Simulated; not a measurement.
# Rh_Be in Be3N2 (P6_3/mmc): charge-transition levels and formation energies, part 2 of 3

Charge states of Rh_Be in Be3N2 (P6_3/mmc), set against the band edges. Model: a cell of 120 host atoms with 1 Be taken out and 1 Rh put in.

Place-levels on PBEsol runs: charge-transition levels and formation energies with image-charge correction and potential alignment at the atomic sites.

So far: The structure; What was run first.

## 3. Placing the levels, PBEsol

A charged cell interacts with its images and the background, and its potential has another zero than the host's. place-levels removes the first by a point-charge model, screened by the static dielectric constant since the ions have relaxed around the charge, and the second by comparing potentials at atoms far from the defect.

The host is a run of the defect-free crystal in the same cutoffs, grids and k-points, so that basis and sampling errors cancel in part in the differences. Its band edges come from a run of the primitive cell that searches the zone for them. The host is run in a cell of 30 atoms on a matching mesh. Chemical potentials are energies per atom of Be (hcp) and Rh (fcc), run with the same functional and cutoff.

levels.point.yaml

```yaml
host:
  run: host.point.run
  levels_from: { run: edges.point.run }
states: [qm1.point.run, qm1_M2.point.run, q0_M1.point.run, q0_M3.point.run, qp1.point.run, qp1_M4.point.run, qp1_M2.point.run, qp2_M1.point.run, qp2_M5.point.run, qp2_M3.point.run]
geometry_from:
  qm1.point.run: qm1.relax.run
  qm1_M2.point.run: qm1_M2.relax.run
  q0_M1.point.run: q0_M1.relax.run
  q0_M3.point.run: q0_M3.relax.run
  qp1.point.run: qp1.relax.run
  qp1_M4.point.run: qp1_M4.relax.run
  qp1_M2.point.run: qp1_M2.relax.run
  qp2_M1.point.run: qp2_M1.relax.run
  qp2_M5.point.run: qp2_M5.relax.run
  qp2_M3.point.run: qp2_M3.relax.run
  host.point.run: host.relax.run
chemical_potentials:
  Be:
    energy: -90.352386
    dataset: <sha256 of the dataset>
  Rh:
    energy: -6338.748191
    dataset: <sha256 of the dataset>
epsilon: [4.54, 4.54, 5.47]
static_epsilon: [11.71, 11.71, 32.82]
vertical:
  - { from: qm1.point.run, to: qm1.point_neutral.run }
  - { from: qm1_M2.point.run, to: qm1_M2.point_neutral.run }
  - { from: qp1.point.run, to: qp1.point_neutral.run }
  - { from: qp1_M4.point.run, to: qp1_M4.point_neutral.run }
  - { from: qp1_M2.point.run, to: qp1_M2.point_neutral.run }
  - { from: qp2_M1.point.run, to: qp2_M1.point_neutral.run }
  - { from: qp2_M5.point.run, to: qp2_M5.point_neutral.run }
  - { from: qp2_M3.point.run, to: qp2_M3.point_neutral.run }
```

On the command line:

```sh
$ dft place-levels levels.point.yaml -- --threads 8 --pin off --max-ram 22609MiB
```

The log of the run:

```text
[... repeated set-up lines and file paths are left out, and long positions are rounded to six places ...]
(+2/+1) 0.950 eV above the valence edge, 2.298 eV under the conduction edge
(+1/0) 1.464 eV above the valence edge, 1.784 eV under the conduction edge
(0/-1) 1.865 eV above the valence edge, 1.382 eV under the conduction edge
formation energy of charge +2: +5.497 eV with the Fermi level at the valence edge
formation energy of charge +1: +6.447 eV with the Fermi level at the valence edge
formation energy of charge 0: +7.911 eV with the Fermi level at the valence edge
formation energy of charge -1: +9.776 eV with the Fermi level at the valence edge
vertical -1 to 0: no energy, since no alignment is typed
  the change from vertical[0].from (qm1.point.run) to vertical[0].to (qm1.point_neutral.run): by its potential at epsilon [4.54, 4.54, 5.47] it stands at 0.527 0.524 0.758, with an rms radius of about 1.9 Å (1.2 1.2 0.9 Å across the planes of the cell's [...]
vertical -1 to 0: no energy, since no alignment is typed
  the change from vertical[1].from (qm1_M2.point.run) to vertical[1].to (qm1_M2.point_neutral.run): by its potential at epsilon [4.54, 4.54, 5.47] it stands at 0.504 0.505 0.750, with an rms radius of about 2.1 Å (1.4 1.4 0.6 Å across the planes of the cell's [...]
vertical +1 to 0: no energy, since no alignment is typed
  the change from vertical[2].from (qp1.point.run) to vertical[2].to (qp1.point_neutral.run): by its potential at epsilon [4.54, 4.54, 5.47] it stands at 0.493 0.493 0.747, with an rms radius of about 2.0 Å (1.4 1.4 0.0 Å across the planes of the cell's [...]
vertical +1 to 0: no energy, since no alignment is typed
  the change from vertical[3].from (qp1_M4.point.run) to vertical[3].to (qp1_M4.point_neutral.run): by its potential at epsilon [4.54, 4.54, 5.47] it stands at 0.500 0.546 0.750, with an rms radius of about 2.2 Å (0.9 1.2 1.5 Å across the planes of the cell's [...]
vertical +1 to 0: no energy, since no alignment is typed
  the change from vertical[4].from (qp1_M2.point.run) to vertical[4].to (qp1_M2.point_neutral.run): by its potential at epsilon [4.54, 4.54, 5.47] it stands at 0.499 0.498 0.750, with an rms radius of about 2.0 Å (1.2 1.4 0.9 Å across the planes of the cell's [...]
vertical +2 to 0: no energy, since no alignment is typed
  the change from vertical[5].from (qp2_M1.point.run) to vertical[5].to (qp2_M1.point_neutral.run): by its potential at epsilon [4.54, 4.54, 5.47] it stands at 0.493 0.490 0.750, with an rms radius of about 2.2 Å (1.3 1.3 1.1 Å across the planes of the cell's [...]
vertical +2 to 0: no energy, since no alignment is typed
  the change from vertical[6].from (qp2_M5.point.run) to vertical[6].to (qp2_M5.point_neutral.run): by its potential at epsilon [4.54, 4.54, 5.47] it stands at 0.498 0.499 0.789, with an rms radius of about 2.6 Å (1.5 1.5 1.6 Å across the planes of the cell's [...]
vertical +2 to 0: no energy, since no alignment is typed
  the change from vertical[7].from (qp2_M3.point.run) to vertical[7].to (qp2_M3.point_neutral.run): by its potential at epsilon [4.54, 4.54, 5.47] it stands at 0.499 0.474 0.751, with an rms radius of about 2.4 Å (1.5 1.2 1.3 Å across the planes of the cell's [...]
  edges by pbesol of host.levels_from (edges.point.run), its mesh sampled to repeats of 29.13 Å (the valence edge +0.143 eV and the conduction edge -0.627 eV from those of the host's own run), gap 3.247 eV; the host is sampled to repeats of 19.66 Å
  the defect's cells are sampled to repeats of 19.66 Å, like sampling
  charge +2: -31065.4715 eV with its correction of +1.325 eV, at epsilon [11.71, 11.71, 32.82], aligned at sites: +0.4141 eV, mean over 51 atomic sites at or beyond 4.86 Å from the defect at [0.5000, 0.5000, 0.7500], with +0.029948 for the charge's moments [...]
  charge +1: -31056.5668 eV with its correction of +0.507 eV, at epsilon [11.71, 11.71, 32.82], aligned at sites: +0.3823 eV, mean over 51 atomic sites at or beyond 4.86 Å from the defect at [0.5000, 0.5000, 0.7500], with +0.000000 for the charge's moments [...]
  charge 0: +0.000 eV for its dipole among its images, +0.000 omitted
  charge -1: -31037.3282 eV with its correction of -0.241 eV, at epsilon [11.71, 11.71, 32.82], aligned at sites: +0.3649 eV, mean over 51 atomic sites at or beyond 4.86 Å from the defect at [0.5000, 0.5000, 0.7500], with +0.000000 for the charge's moments [...]
  charge +2: states[9] (qp2_M3.point.run) stands 1.264 eV higher, with a moment of 3.00 μB against 1.00
  charge +2: states[8] (qp2_M5.point.run) stands 2.704 eV higher, with a moment of 5.00 μB against 1.00
  charge +1: states[4] (qp1.point.run) stands 0.199 eV higher, with a moment of 0.00 μB against 2.00
  charge +1: states[5] (qp1_M4.point.run) stands 1.365 eV higher, with a moment of 4.00 μB against 2.00
  charge 0: states[3] (q0_M3.point.run) stands 0.072 eV higher, with a moment of 3.00 μB against 1.00
  charge -1: states[1] (qm1_M2.point.run) stands 0.305 eV higher, with a moment of 2.00 μB against 0.00
  of states[7] (qp2_M1.point.run): it parts from the run that its charge is read beside by 2 carriers, of which the mean alone is read, by its potential at epsilon [4.54, 4.54, 5.47], taken for that of held ions (one typed too small widens it): that is [...]
  of states[6] (qp1_M2.point.run): its displacements don't fall off away from the defect: farther atoms stand 0.092 Å off the host's places. [...]
  of states[2] (q0_M1.point.run): its displacements don't fall off away from the defect: farther atoms stand 0.094 Å off the host's places. [...]
  of states[0] (qm1.point.run): its displacements don't fall off away from the defect: farther atoms stand 0.082 Å off the host's places. [...]
  of states[9] (qp2_M3.point.run): it parts from the run at its places by a charge that spreads by about 1.5 Å along one vector (1.5 Å or more is wide), by its potential at epsilon [4.54, 4.54, 5.47], taken for that of held ions (one typed too small widens [...]
  of states[8] (qp2_M5.point.run): it parts from the run that its charge is read beside by 2 carriers, of which the mean alone is read, by its potential at epsilon [4.54, 4.54, 5.47], taken for that of held ions (one typed too small widens it): that is [...]
  of states[4] (qp1.point.run): its displacements don't fall off away from the defect: farther atoms stand 0.11 Å off the host's places. [...]
  of states[5] (qp1_M4.point.run): its moments are held at its close (magnetization.spin_locking), by a field of 0.522 eV a Bohr magneton, and its energy and levels are of the state that this holds: a run that lets them go can end lower; [...]
  of states[3] (q0_M3.point.run): its displacements don't fall off away from the defect: farther atoms stand 0.013 Å off the host's places. [...]
  of states[1] (qm1_M2.point.run): its displacements don't fall off away from the defect: farther atoms stand 0.014 Å off the host's places. [...]
  of vertical[0].from (qm1.point.run): its displacements don't fall off away from the defect: farther atoms stand 0.082 Å off the host's places. [...]
  vertical[0].to (qm1.point_neutral.run): levels filled in part (TS 0.010 eV): its energy is of no whole electron's
  of vertical[0].to (qm1.point_neutral.run): its displacements don't fall off away from the defect: farther atoms stand 0.082 Å off the host's places. [...]
  of vertical[1].from (qm1_M2.point.run): its displacements don't fall off away from the defect: farther atoms stand 0.014 Å off the host's places. [...]
  of vertical[1].to (qm1_M2.point_neutral.run): its displacements don't fall off away from the defect: farther atoms stand 0.014 Å off the host's places. [...]
  of vertical[2].from (qp1.point.run): its displacements don't fall off away from the defect: farther atoms stand 0.11 Å off the host's places. [...]
  of vertical[2].to (qp1.point_neutral.run): its displacements don't fall off away from the defect: farther atoms stand 0.11 Å off the host's places. [...]
  of vertical[3].from (qp1_M4.point.run): its moments are held at its close (magnetization.spin_locking), by a field of 0.522 eV a Bohr magneton, and its energy and levels are of the state that this holds: a run that lets them go can end lower; [...]
  of vertical[4].from (qp1_M2.point.run): its displacements don't fall off away from the defect: farther atoms stand 0.092 Å off the host's places. [...]
  vertical[4].to (qp1_M2.point_neutral.run): levels filled in part (TS 0.010 eV): its energy is of no whole electron's
  of vertical[4].to (qp1_M2.point_neutral.run): its displacements don't fall off away from the defect: farther atoms stand 0.092 Å off the host's places. [...]
  of vertical[5].from (qp2_M1.point.run): its displacements don't fall off away from the defect: farther atoms stand 0.016 Å off the host's places. [...]
  of vertical[5].to (qp2_M1.point_neutral.run): its displacements don't fall off away from the defect: farther atoms stand 0.016 Å off the host's places. [...]
  of vertical[6].from (qp2_M5.point.run): its displacements don't fall off away from the defect: farther atoms stand 0.068 Å off the host's places. [...]
  of vertical[6].to (qp2_M5.point_neutral.run): its displacements don't fall off away from the defect: farther atoms stand 0.068 Å off the host's places. [...]
  of vertical[7].from (qp2_M3.point.run): its displacements don't fall off away from the defect: farther atoms stand 0.018 Å off the host's places. [...]
  vertical[7].to (qp2_M3.point_neutral.run): levels filled in part (TS 0.011 eV): its energy is of no whole electron's
  of vertical[7].to (qp2_M3.point_neutral.run): its displacements don't fall off away from the defect: farther atoms stand 0.018 Å off the host's places. [...]
```

Elapsed: 2 s, on 8 threads of Arm Neoverse V2, shared host.

Under PBEsol the gap is 3.25 eV, (+2/+1) 0.95, (+1/0) 1.46, (0/−1) 1.87 eV.

Levels between the charges placed, in eV above the valence top:

```csv
,gap (eV),(+2/+1),(+1/0),(0/−1)
PBEsol,3.25,0.95,1.46,1.87
```

Corrections by state:

```csv
charge,moment (μB),image terms and alignment (eV),band filling (eV),ε used,"over the lowest of its charge, as the program ranks them, band filling apart (eV)"
+2,1.0,1.325,-,"principal values (11.71, 11.71, 32.82)",0.000
+1,2.0,0.507,-,"principal values (11.71, 11.71, 32.82)",0.000
0,1.0,0.000,-,-,0.000
−1,0.0,-0.241,-,"principal values (11.71, 11.71, 32.82)",0.000
+2,3.0,1.258,-,"principal values (11.71, 11.71, 32.82)",1.264
+2,5.0,1.211,-,"principal values (11.71, 11.71, 32.82)",2.704
+1,0.0,0.525,-,"principal values (11.71, 11.71, 32.82)",0.199
+1,4.0,0.500,-,"principal values (11.71, 11.71, 32.82)",1.365
0,3.0,0.000,-,-,0.072
−1,2.0,-0.249,-,"principal values (11.71, 11.71, 32.82)",0.305
```

The charged structures listed were also run neutral, and place-levels reads from each pair, by the potential or the spins, how wide the charge is by which they differ; that can be the carrier of either run.

```csv
charge,rms radius (Å),spread where it is widest against the cell (Å),wide from (Å),reading
+2,2.2,1.32,1.47,narrow
+1,2.0,1.38,1.47,narrow
−1,1.9,1.20,1.47,narrow
```

The neutral runs of these pairs need not share the spin of the lowest neutral state, and very wide values only mean spread over the cell.

From the program's caveats on the states, each cut to its opening words:

- charge +2 (1 μB), +2 (5 μB): it parts from the run that its charge is read beside by 2 carriers, of which the mean alone is read, by its potential at epsilon [4.54, 4.54, 5.47], taken for [...]
- charge +2 (1 μB): the far atoms show a dipole or second moment of the defect's charge, for which the correction takes or leaves out 0.06 eV: further moments aren't read, and the [...]
- charge +2 (1 μB): its displacements don't fall off away from the defect: farther atoms stand 0.016 Å off the host's places
- charge +1 (2 μB): its displacements don't fall off away from the defect: farther atoms stand 0.092 Å off the host's places
- charge 0 (1 μB): its displacements don't fall off away from the defect: farther atoms stand 0.094 Å off the host's places
- charge −1: its displacements don't fall off away from the defect: farther atoms stand 0.082 Å off the host's places
- charge +2 (3 μB): it parts from the run at its places by a charge that spreads by about 1.5 Å along one vector (1.5 Å or more is wide), by its potential at epsilon [4.54, 4.54, [...]
- charge +2 (3 μB): its displacements don't fall off away from the defect: farther atoms stand 0.018 Å off the host's places
- charge +2 (3 μB): its moments are held at its close (magnetization.spin_locking), by a field of 0.343 eV a Bohr magneton, and its energy and levels are of the state that this [...]
- charge +2 (5 μB): its displacements don't fall off away from the defect: farther atoms stand 0.068 Å off the host's places
- charge +2 (5 μB): its moments are held at its close (magnetization.spin_locking), by a field of 0.444 eV a Bohr magneton, and its energy and levels are of the state that this [...]
- charge +1: its displacements don't fall off away from the defect: farther atoms stand 0.11 Å off the host's places
- charge +1 (4 μB): its moments are held at its close (magnetization.spin_locking), by a field of 0.522 eV a Bohr magneton, and its energy and levels are of the state that this [...]
- charge 0 (3 μB): its displacements don't fall off away from the defect: farther atoms stand 0.013 Å off the host's places

The host's formation energy from the elements is -1.122 eV per atom; it sets how far the chemical potentials can move.

Limit set by the element alone; other compounds of these elements are not counted. Chemical potentials from the elements' reference states: Be 0.00 eV, N -2.81 eV, Rh 0.00 eV. Formation energy by charge state (Be-rich; gap 3.25 eV):

```csv
charge,at valence top (eV),at conduction bottom (eV),correction included (eV)
+2,5.50,11.99,1.33
+1,6.45,9.69,0.51
0,7.91,7.91,0.00
−1,9.78,6.53,-0.24
```

```csv
Fermi level (eV),lowest formation energy (eV)
0.00,5.50
0.29,6.09
0.59,6.68
0.88,7.27
1.18,7.63
1.47,7.91
1.77,7.91
2.07,7.71
2.36,7.41
2.66,7.12
2.95,6.82
3.25,6.53
```

Limit set by the element alone; other compounds of these elements are not counted. Chemical potentials from the elements' reference states: N 0.00 eV, Be -1.87 eV, Rh 0.00 eV. Formation energy by charge state (N-rich; gap 3.25 eV):

```csv
charge,at valence top (eV),at conduction bottom (eV),correction included (eV)
+2,3.63,10.12,1.33
+1,4.58,7.82,0.51
0,6.04,6.04,0.00
−1,7.91,4.66,-0.24
```

```tsv
Fermi level (eV)	lowest formation energy (eV)
0.00	3.63
0.29	4.22
0.59	4.81
0.88	5.40
1.18	5.76
1.47	6.04
1.77	6.04
2.07	5.84
2.36	5.54
2.66	5.25
2.95	4.95
3.25	4.66
```

## 4. The same at the relaxations' own k-points

The relaxations' own energies give the levels at their sampling, for comparison.

levels.relax_mesh.yaml

```yaml
host:
  run: host.relax.run
  levels_from: { run: edges.relax.run }
states: [qm1.relax.run, qm1_M2.relax.run, q0_M1.relax.run, q0_M3.relax.run, qp1.relax.run, qp1_M4.relax.run, qp1_M2.relax.run, qp2_M1.relax.run, qp2_M5.relax.run, qp2_M3.relax.run]
chemical_potentials:
  Be:
    energy: -90.352386
    dataset: <sha256 of the dataset>
  Rh:
    energy: -6338.748191
    dataset: <sha256 of the dataset>
```

On the command line:

```sh
$ dft place-levels levels.relax_mesh.yaml -- --threads 8 --pin off --max-ram 22609MiB
```

The log of the run:

```text
(+2/+1) 0.978 eV above the valence edge, 2.269 eV under the conduction edge
(+1/0) 1.465 eV above the valence edge, 1.783 eV under the conduction edge
(0/-1) 1.818 eV above the valence edge, 1.429 eV under the conduction edge
formation energy of charge +2: +5.478 eV with the Fermi level at the valence edge
formation energy of charge +1: +6.456 eV with the Fermi level at the valence edge
formation energy of charge 0: +7.921 eV with the Fermi level at the valence edge
formation energy of charge -1: +9.739 eV with the Fermi level at the valence edge
  edges by pbesol of host.levels_from (edges.relax.run), its mesh sampled to repeats of 29.13 Å (the valence edge +0.273 eV and the conduction edge -1.053 eV from those of the host's own run), gap 3.247 eV; the host is sampled to repeats of 13.82 Å
[... the lines on each state left out ...]
```

Wall time 0.48 s (8 threads).

Levels between neighbouring charges, in eV above the valence top:

```csv
,gap (eV),(+2/+1),(+1/0),(0/−1)
"one point at (¼, ¼, ¼)",3.25,0.98,1.46,1.82
a 2×2×2 shifted mesh,3.25,0.95,1.46,1.87
```

Going from one point at (¼, ¼, ¼) to a 2×2×2 shifted mesh moves the levels that carry no band-filling term by up to 0.05 eV and formation energies against the elements by up to 0.04 eV.

[end of part 2 of 3]

[Logs are printed without paths, hosts, clocks, repeated set-up lines and the standing remarks that a program may print on its own settings, such as how far it seeks lower states.]

[Hosts, paths, dates, database ids (printed as entryN), source tags and the programs' standing remarks are cut or masked in the printed files.]

[Where a table of states has a column of steps, it counts the stored structures, which are thinned; the runs took as many ionic steps or more.]

[A defect's name tells the site on which it was built; relaxed atoms can leave that site.]

[For some hosts the program warned that the k-mesh of the response run may be too coarse for force constants and the static dielectric constant; such warnings are not shown here.]
